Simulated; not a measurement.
# 1T-HfS2 monolayer in a perpendicular field, part 2 of 3

What dipole does a perpendicular field induce in the 1T-HfS2 monolayer, and does the gap follow? A positive field points along +c.

Plane-wave DFT, PBE-D3(BJ), built-in PAW.

So far. Step 2 (Relaxation): The lattice constant a goes from 3.640 to 3.618 Å.

**3. Atoms held, field 0**

A sawtooth potential applies the field, turning back in the middle of the vacuum. With the dipole correction the typed value is the field outside the slab. The induced dipole is small, so the SCF threshold is tight.

The cell differs from the one that the last finished run ended in (c 37.412 → 20.911 Å).

input.yaml reads:

```yaml
crystal:
  lattice:
    - [3.6177711358, 0.0, 0.0]
    - [-1.8088855679, 3.1330817087, 0.0]
    - [0.0, 0.0, 20.911127452]
  atoms:
    - { symbol: S, position: [0.6666666667, 0.3333333333, 0.4303928624] }
    - { symbol: Hf, position: [0.0, 0.0, 0.5] }
    - { symbol: S, position: [0.3333333333, 0.6666666667, 0.5696071376] }
kpoints:
  mp_grid: { grid: [18, 18, 1] }
  band_path:
    path: [[0, 0, 0], [0.5, 0, 0], [0.33333333, 0.33333333, 0], [0, 0, 0]]
    npoints: 16
hamiltonian:
  xc: pbe
  dispersion: d3bj
scf:
  occupations: { method: fermi_dirac, width: 0.02585 }
  convergence: { dr2_threshold: 1.0e-10 }
efield:
  axis: 3
  dipole_correction: true
  ramp_position: 0.97
  ramp_width: 0.06
  amplitude: 0
output:
  dos: { projected: true, e_range: [-6, 5] }
  write_potential: true
  write_density: true
  volumetric_format: npy
  elf: true
```

Launch:

```console
$ dft run input.yaml --threads 2 --pin off --max-ram 3072MiB --backend cpu --events-out ev --progress --plain --runs-dir out
```

Numbers of over 12 decimals in the logs are rounded to 6 here.

The log of the run:

```text
[...]
Crystal: 3 atoms, lattice volume = 237.023 Å³
Basis set: ecut = 420 eV, 4581 PW (Γ)
Bands: 23, of which v1, the nominal top of the filled ones, is band 19 counted from 1 (18 counted from 0)
Symmetry: 6 space group operations
k-points: 37 of 324 (time reversal used)
[...]
SCF iter   1: F=—  HF=-17530.884444 eV  |F-HF|=—  |Δ(HF+E_count)|=         —  Δρ=8.68e-4  dr2=2.59e-3  ethr=1.77e-3  p=0.000 e·Å  D=1.64e-14 V/Å  ΔV_dip=-0.00 eV  dr2_dipole=4.67e-13  V_vac-E_F(+/−)=5.66/5.66 eV  ⟨swp⟩=8.1  Hψ=4560  notcnv=0
efield: sawtooth ramp at fractional position 0.9700 (set: `efield.ramp_position`, or a place that a band, a saddle search or an elastic batch's reference lends), width 0.0600; the density the first Hamiltonian is built on has a dipole p = 0.000 e·Å; the dipole correction subtracts the counter field D = 1.64e-14 V/Å, which shifts the + side's vacuum level by -0.00 eV against the − side's; the planar-averaged density in the ramp window peaks in size at 7.9e-6 e/Å³
[...]
SCF iter   2: F=—  HF=-17530.884904 eV  |F-HF|=—  |Δ(HF+E_count)|=   4.61e-4  Δρ=4.77e-4  dr2=4.49e-4  ethr=6.83e-6  p=0.000 e·Å  D=4.48e-7 V/Å  ΔV_dip=-0.00 eV  dr2_dipole=2.47e-15  V_vac-E_F(+/−)=5.71/5.71 eV  ⟨swp⟩=2.5  Hψ=2117  notcnv=0
[...]
SCF iter   9: F=-17530.885612 eV  HF=-17530.885612 eV  |F-HF|=3.27e-11  |Δ(HF+E_count)|=   1.22e-9  Δρ=1.06e-7  dr2=4.22e-11  ethr=1.00e-12  p=-0.000 e·Å  D=-2.48e-7 V/Å  ΔV_dip=0.00 eV  dr2_dipole=4.12e-12  V_vac-E_F(+/−)=5.74/5.74 eV  ⟨swp⟩=2.7  Hψ=2743  notcnv=0
SCF 1 converged in 9 iterations: F = -17530.885612 eV  dr2 = 4.22e-11
[...]
NSCF: frozen V_eff on 49 k-points
efield: sawtooth ramp at fractional position 0.9700 (kept from the solve that this one continues, or follows in the run), width 0.0600; the density the first Hamiltonian is built on has a dipole p = -0.000 e·Å; the dipole correction subtracts the counter field D = -2.48e-7 V/Å, which shifts the + side's vacuum level by +0.00 eV against the − side's; the planar-averaged density in the ramp window peaks in size at 5.1e-8 e/Å³
[...]
SCF converged after 9 iterations
Free energy (F): -17530.885612 eV
[...]
Internal energy: -17530.885612 eV  (E = F + TS)
E sigma→0 (E₀):  -17530.885612 eV
Fermi energy:    -1.426656 eV
Dipole field:    D = 0.000002 V/Å  (p = 0.000003 e·Å, saw-weighted, corrected)
Work function:   Φ+ = 5.7448 eV   Φ− = 5.7448 eV
Levels:          The Fermi level and band energies are counted from a zero that moves with the ramp; work functions are not
[...]
--- Band table (eV; the first three rows and the last of 37) ---
  k-point 0: bands = [... 15 lower, -4.6373, -2.9464, -2.0182, -2.0182, 0.0390, 0.0390, 0.7432, 3.2889]
  k-point 1: bands = [... 15 lower, -4.6180, -2.8600, -2.2684, -2.1160, 0.0656, 0.1601, 0.8133, 3.3707]
  k-point 2: bands = [... 15 lower, -4.5648, -2.8545, -2.6779, -2.3455, 0.0305, 0.4556, 1.0137, 3.0589]
  k-point 36: bands = [... 15 lower, -5.4832, -3.9207, -3.9207, -3.8392, 0.8038, 1.5951, 1.5951, 3.9204]
```

It took 12 s on 2 threads of Intel Xeon Platinum 8488C (Sapphire Rapids), shared host; peak memory 0.64 GiB; 24 s of CPU time.

Reading the cycles: dr2 is the Hartree energy of the density residual (eV), the measure of convergence; HF is the Harris–Foulkes estimate of the energy, which meets the free energy F at convergence.

This step gave:

| Item | Value |
| --- | --- |
| gap on the k-mesh | 1.210 eV |
| dipole along the normal | 2.96e-6 e·Å |
| gap along the path | 1.210 eV |
| smallest direct gap along the path | 2.057 eV |
| ionisation energy, upper face | 6.336 eV |
| electron affinity, upper face | 5.127 eV |
| gap, the smaller of path and mesh | 1.210 eV |

Running mean over a fixed 2.8 Å (it still follows the layers) of the planar mean; the ramp of the sawtooth is left out. The electron's electrostatic potential energy less the Fermi level by z:

```
z (Å)  electron's electrostatic potential energy less the Fermi level (eV)
  3.0                                                                 5.74
  3.5                                                                 5.74
  4.0                                                                 5.74
  4.5                                                                 5.74
  5.0                                                                 5.74
  5.5                                                                 5.74
  6.0                                                                 5.72
  6.5                                                                 5.61
  7.0                                                                 5.08
  7.5                                                                 3.51
  8.0                                                                 1.41
  8.5                                                               -0.852
  9.0                                                                -3.56
  9.5                                                                -6.21
 10.0                                                                -7.57
 10.5                                                                -7.82
 11.0                                                                -7.44
 11.5                                                                -5.80
 12.0                                                                -3.05
 12.5                                                               -0.425
 13.0                                                                 1.80
 13.5                                                                 3.85
 14.0                                                                 5.24
 14.5                                                                 5.64
 15.0                                                                 5.72
 15.5                                                                 5.74
 16.0                                                                 5.74
 16.5                                                                 5.74
 17.0                                                                 5.74
 17.5                                                                 5.74
 18.0                                                                 5.74
```

The density of states has structure finer than the step of the table below, so its rows give means over 0.25 eV, whole bins alone (the curve runs from -6 to 2.6 eV). Peaks (eV: height): -4.020: 6.50, -3.850: 12.0, -3.190: 6.42, -2.910: 7.37, -2.580: 4.42, -1.920: 5.23, -1.090: 5.54.

Table of density of states by energy, zero at the Fermi level of the run, which the smearing sets inside the gap; means over each step:

```
energy (eV)  density of states (states/eV a cell)
      -5.75                                     0
      -5.50                               0.00692
      -5.25                                 0.938
      -5.00                                  1.13
      -4.75                                  1.72
      -4.50                                  2.02
      -4.25                                  1.98
      -4.00                                  4.23
      -3.75                                  3.98
      -3.50                                 0.796
      -3.25                                  3.63
      -3.00                                  5.68
      -2.75                                  4.15
      -2.50                                  2.38
      -2.25                                  1.64
      -2.00                                  3.09
      -1.75                                  3.69
      -1.50                                  2.29
      -1.25                                  2.38
      -1.00                                  1.29
      -0.75                                 0.345
      -0.50                                0.0128
      -0.25                                     0
       0.00                                     0
       0.25                                     0
       0.50                               0.00958
       0.75                                  1.01
       1.00                                  1.22
       1.25                                  1.41
       1.50                                  2.24
       1.75                                  1.56
       2.00                                  1.62
       2.25                                  1.45
```

Projected DOS per atom over height of the atomic layer and energy from the Fermi level. Layers: S Hf S from below.

Values in states/eV, 22 rows by 3 columns, each cell a mean:
```
0.19 1.00 0.19
0.14 1.11 0.14
0.18 1.61 0.18
0.16 1.06 0.16
0.13 0.84 0.13
0.01 0.06 0.01
0.00 0.00 0.00
0.00 0.00 0.00
0.12 0.02 0.12
0.91 0.09 0.91
1.07 0.20 1.07
1.57 0.31 1.57
0.68 0.24 0.68
1.43 0.73 1.43
2.07 1.91 2.07
0.40 0.37 0.40
1.78 1.06 1.78
0.65 0.53 0.65
0.66 0.63 0.66
0.35 0.41 0.35
0.11 0.14 0.11
0.00 0.00 0.00
```
Columns: height of the atomic layer (Å) from 9 to 11.9; rows upwards: energy from the Fermi level (eV) from -5.96 to 2.59.

Electronic bands along the path, in eV, zero at the Fermi level of the run, which the smearing sets inside the gap:

```
  point  band 16  band 17  band 18  band 19  band 20  band 21  band 22  band 23
      Γ    -3.21    -1.52    -0.59    -0.59     1.47     1.47     2.17     4.72
halfway    -3.02    -2.97    -1.49    -1.17     1.04     2.75     3.06     4.45
      M    -3.02    -2.94    -1.91    -1.64     0.62     3.57     3.66     5.65
halfway    -3.02    -2.85    -2.53    -2.00     1.48     3.32     3.37     5.03
      K    -4.06    -2.49    -2.49    -2.41     2.23     3.02     3.02     5.35
halfway    -3.34    -2.72    -2.18    -1.20     1.80     2.04     3.54     4.43
      Γ    -3.21    -1.52    -0.59    -0.59     1.47     1.47     2.17     4.72
```

The electronic bands as a text plot (rows in eV, shown from -5.4 to 4.3 only):

```
    4.1 |       +
    3.7 |               ++++++++++           +++++++++
    3.3 |           ++++++       ++++++++ +++         +++
    2.9 |       +++++                 +++++++            +
    2.5 |   +++++++                          ++++         +++++
    2.1 |+++ +++                     ++++++++++++++++++++      ++
    1.7 |++++                      ++              ++++++++++++++
    1.3 |    ++++++               +
    0.9 |          +++++++     +++
    0.5 |                 +++++
    0.1 |
   -0.4 |
   -0.8 |****                                               *****
   -1.2 |   *********                              ************
   -1.6 |*** **  **************                 ***    ***  *****
   -2.0 |      *         *************       ***      *  ***
   -2.4 |       *                 **  *******    ***** **
   -2.8 |        ** **** ***************  *************
   -3.2 |************************  **          ******************
   -3.6 |   ****          ********   **     ***          ****
   -4.0 |       **********        ***********************
   -4.4 |    *********                 ******   ***    ******
   -4.8 |****         ***           ***      ***             ****
   -5.2 |                ***********
         Γ                   M           K                      Γ
```

Electrostatic potential energy in the ca plane at fractional y = 0.000, with atoms of Hf within 0.2 Å of it. With pseudopotentials it is smooth inside the atoms' cores, unlike the true potential.

Ten even steps from '0' (-35 eV) to '9' (4 eV), each cell a mean:
```
99999999999999999999851000168999999999999999
99999999999999999999874101478999999999999999
99999999999999999999887656788999999999999999
99999999999999999998888888888899999999999999
99999999999999999998888888888899999999999999
99999999999999999998888777888899999999999999
99999999999999999999876424688999999999999999
99999999999999999999862000368999999999999999
99999999999999999999850000158999999999999999
```
Columns run along c (16.0 Å, from fractional 0.08 to 0.85 of the cell; values clipped at the 3rd and 97th percentile), rows up along a (3.6 Å). Atoms in or near the plane, at fractional coordinates: Hf at (0.50, 0.00).

Valence density in the ca plane at fractional y = 0.000, with atoms of Hf within 0.2 Å of it. It is the smooth field of the valence electrons, not physical close to the nuclei.

Values in e/Å³, 5 rows by 16 columns, each cell a mean:
```
 0  0  0  0  0  0  0  0  8  5  0  0  0  0  0  0
 0  0  0  0  0  0  0  0  0  0  0  0  0  0  0  0
 0  0  0  0  0  0  0  0  0  0  0  0  0  0  0  0
 0  0  0  0  0  0  0  0  1  1  0  0  0  0  0  0
 0  0  0  0  0  0  0  0 13  8  0  0  0  0  0  0
```
Columns run along c (16.0 Å, from fractional 0.08 to 0.85 of the cell), rows up along a (3.6 Å). Atoms in or near the plane, at fractional coordinates: Hf at (0.50, 0.00).

ELF in the ca plane at fractional y = 0.000, with atoms of Hf within 0.2 Å of it. It is the smooth field of the valence electrons, not physical close to the nuclei.

Ten even steps from '0' (0.00) to '9' (0.84), each cell a mean:
```
00000000000000000001016999610100000000000000
00000000000000000123323676323321000000000000
00000000000000001367763111367753100000000000
00000000000000013689986313789986310000000000
00000000000000014689997424799986310000000000
00000000000000012578885212588875210000000000
00000000000000001245642343246542000000000000
00000000000000000012115898411210000000000000
00000000000000000000017999610000000000000000
```
Columns run along c (16.0 Å, from fractional 0.08 to 0.85 of the cell), rows up along a (3.6 Å). Atoms in or near the plane, at fractional coordinates: Hf at (0.50, 0.00).

The gap is 1.21 eV, with the valence edge 6.34 eV and the conduction edge 5.13 eV under the upper vacuum level. Spin-orbit coupling, left out in this run, matters for the bands of elements this heavy.

**4. Atoms held, field 0.1 V/Å**

Changes to input.yaml since step 3:

```diff
@@ -25,5 +25,4 @@
   ramp_width: 0.06
-  amplitude: 0
+  amplitude: 0.1
 output:
-  dos: { projected: true, e_range: [-6, 5] }
   write_potential: true
@@ -31,2 +30 @@
   volumetric_format: npy
-  elf: true
```

The log of the run:

```text
[...]
Crystal: 3 atoms, lattice volume = 237.023 Å³
Basis set: ecut = 420 eV, 4581 PW (Γ)
Bands: 23, of which v1, the nominal top of the filled ones, is band 19 counted from 1 (18 counted from 0)
Symmetry: 6 space group operations
k-points: 37 of 324 (time reversal used)
[...]
--- Band table (eV; the first three rows and the last of 37) ---
  k-point 0: bands = [... 15 lower, -4.6377, -2.9468, -2.0185, -2.0185, 0.0387, 0.0387, 0.7427, 3.2494]
  k-point 1: bands = [... 15 lower, -4.6184, -2.8604, -2.2688, -2.1163, 0.0653, 0.1598, 0.8127, 3.3288]
  k-point 2: bands = [... 15 lower, -4.5652, -2.8549, -2.6783, -2.3458, 0.0302, 0.4553, 1.0131, 3.0549]
  k-point 36: bands = [... 15 lower, -5.4748, -3.9345, -3.9076, -3.8395, 0.8035, 1.5935, 1.5960, 3.9085]
[key lines of the parts left out:]
SCF converged after 12 iterations
Free energy (F): -17530.887088 eV
Fermi energy:    -1.426998 eV
Dipole field:    D = 0.022534 V/Å  (p = 0.029517 e·Å, saw-weighted, corrected)
```

The job ended after 12 s (2 threads; peak memory 0.61 GiB).

The dipole is 0.0295 e·Å, and the gap 1.210 eV.

(Continued in part 3 of 3.)

[Logs are printed without paths, hosts, clocks, repeated set-up lines and the standing remarks that a program may print on its own settings, such as how far it seeks lower states.]

[Hosts, paths, dates, database ids (printed as entryN), source tags and the programs' standing remarks are cut or masked in the printed files.]

[Maps of the electrostatic potential energy from the program leave out the sawtooth potential of an applied field or a dipole correction, so their vacuum need not be flat; planar profiles and work functions include it.]

[The density of states shown here was stored with 400 of the rows of the run's finer table, so its peaks can read low, often by over a quarter, or be missed, and its means over a window can be off by a tenth or more.]
